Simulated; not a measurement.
# Simulated STM of Fe monolayer on Pt(111), started ferromagnetic

What would an STM show on Fe monolayer on Pt(111), started ferromagnetic at several biases?

Program: an electronic-structure code. Level of theory: plane-wave DFT, PBE, built-in PAW, in the first sound run; inputs show where later runs differ. Results are calculated unless marked as measured.

## (1) The starting structure

The cell holds 10 atoms: 8 Pt and 2 Fe. Its edges and angles: a = 5.544 Å, b = 2.772 Å, c = 26.013 Å, α = 90.0°, β = 90.0°, γ = 60.0°. Vacuum lies along c.

## (2) Relaxing the slab

The structure is relaxed first, because levels and dipoles at a surface follow the positions of the outer atoms.

input.yaml

```yaml
crystal:
  lattice:
    - [5.5437171645, 0.0, 0.0]
    - [1.3859292911, 2.4004999479, 0.0]
    - [0.0, 0.0, 26.012913167]
  atoms:
    - { symbol: Pt, position: [0.33333333, 0.66666667, 0.3267607878] }
    - { symbol: Pt, position: [0.83333333, 0.66666667, 0.3267607878] }
    - { symbol: Pt, position: [0.0, 0.0, 0.4137642326] }
    - { symbol: Pt, position: [0.5, 0.0, 0.4137642326] }
    - { symbol: Pt, position: [0.16666667, 0.33333333, 0.5007676775] }
    - { symbol: Pt, position: [0.66666667, 0.33333333, 0.5007676775] }
    - { symbol: Pt, position: [0.33333333, 0.66666667, 0.5877711223] }
    - { symbol: Pt, position: [0.83333333, 0.66666667, 0.5877711223] }
    - { symbol: Fe, position: [0.0, 0.0, 0.6732392122], spin: 3.0 }
    - { symbol: Fe, position: [0.5, 0.0, 0.6732392122], spin: 3.0 }
magnetization:
  spin_polarized: true
kpoints:
  mp_grid: { grid: [6, 11, 1] }
hamiltonian:
  xc: pbe
scf:
  occupations: { method: fermi_dirac, width: 0.1 }
  convergence: { dr2_threshold: 1.0e-08 }
efield:
  axis: 3
  dipole_correction: true
  ramp_position: 0.97
  ramp_width: 0.06
relax:
  f_tol: 0.015
  max_steps: 90
  constraints: [{ sites: [0, 1, 2, 3] }]
output:
  write_potential: true
  write_density: true
  volumetric_format: npy
```

On the command line:

```bash
> dft run input.yaml --threads 4 --pin off --max-ram 12288MiB --backend cpu --events-out ev --progress --plain --runs-dir out
```

Then come: band densities for the images; another functional: hamiltonian.xc = "lda"; another functional: hamiltonian.xc = "rpbe"; A changed input; varying the input: kpoints.mp_grid.grid = [15, 30, 1] and accuracy = "medium". Settings of the main run: cutoff 420 eV, 12×24×1 k-mesh, Fermi-Dirac occupations, smearing width 0.05 eV, collinear spin, surface Fe monolayer on Pt(111), started ferromagnetic, biases (-0.2, -0.7, -1.5, 0.2, 0.7, 1.5) V, heights (3, 5) Å, PAW set soft 2, starting moments 0 0 0 0 0 0 0 0 3 3 μB.

Q: Predict the filled states, sample bias -0.2 V, setpoint the mean density at 3 Å; and empty states, sample bias +0.7 V, setpoint the mean density at 5 Å.

The bright spots lie over Pt or, by bias and height, over a site between the upper atoms in the filled states and over Pt or, by bias and height, over Fe in the empty states, with corrugations from 0.0016 to 0.15 Å. Between 3 and 5 Å the density falls as exp(−2κz) with κ from 1.04 to 1.22 Å⁻¹, so the current drops by a factor of 8.0 to 11 per ångström. A spin-polarised tip changes the corrugation; over all biases run the largest change is from 0.15 to 0.079 Å.

| Property | Result |
| --- | --- |
| work function | 4.52 eV |
| filled states, sample bias -0.2 V, setpoint the mean density at 3 Å | corrugation 0.15 Å, highest over Pt |
| filled states, sample bias -0.2 V, setpoint the mean density at 5 Å | corrugation 0.022 Å, highest over Pt |
| filled states, sample bias -0.7 V, setpoint the mean density at 3 Å | corrugation 0.088 Å, highest over Pt |
| filled states, sample bias -0.7 V, setpoint the mean density at 5 Å | corrugation 0.013 Å, highest over Pt |
| filled states, sample bias -1.5 V, setpoint the mean density at 3 Å | corrugation 0.049 Å, highest 1.6 Å off the nearest upper atom (Fe) |
| filled states, sample bias -1.5 V, setpoint the mean density at 5 Å | corrugation 0.0086 Å, too flat to name a site |
| empty states, sample bias +0.2 V, setpoint the mean density at 3 Å | corrugation 0.026 Å, highest over Pt |
| empty states, sample bias +0.2 V, setpoint the mean density at 5 Å | corrugation 0.0042 Å, too flat to name a site |
| empty states, sample bias +0.7 V, setpoint the mean density at 3 Å | corrugation 0.018 Å, highest over Fe |
| empty states, sample bias +0.7 V, setpoint the mean density at 5 Å | corrugation 0.0016 Å, too flat to name a site |
| empty states, sample bias +1.5 V, setpoint the mean density at 3 Å | corrugation 0.051 Å, highest over Fe |
| empty states, sample bias +1.5 V, setpoint the mean density at 5 Å | corrugation 0.0022 Å, too flat to name a site |

The Tersoff-Hamann model takes an s-wave tip and leaves out forces between tip and sample. The in-plane cell was held at the value typed in, not relaxed. The magnetic order is the one reached from the typed start; other orders were not compared. Spin-orbit coupling is left out, which matters for the bands of elements this heavy.

Measured cost of this study's runs, whether or not they are used above (FePt4, 10 atoms, cutoff 420 eV), all on 4 threads of Arm Neoverse V1, shared host:

| run | level | k-mesh | wall time |
| --- | --- | --- | --- |
| relaxation of atoms | PBE, spin-polarised | 6×11×1 | 7.4 min |
| SCF and DOS | PBE, spin-polarised | 12×24×1 | 14 min |
| SCF | LDA, spin-polarised | 12×24×1 | 16 min |
| SCF | RPBE, spin-polarised | 12×24×1 | 12 min |
| SCF (altered settings) | PBE, spin-polarised | 3×6×1 | 55 s |
| SCF (altered settings) | PBE, spin-polarised | 15×30×1 | 17 min |

[Logs are printed without paths, hosts, clocks, repeated set-up lines and the standing remarks that a program may print on its own settings, such as how far it seeks lower states.]

[Hosts, paths, dates, database ids (printed as entryN), source tags and the programs' standing remarks are cut or masked in the printed files.]
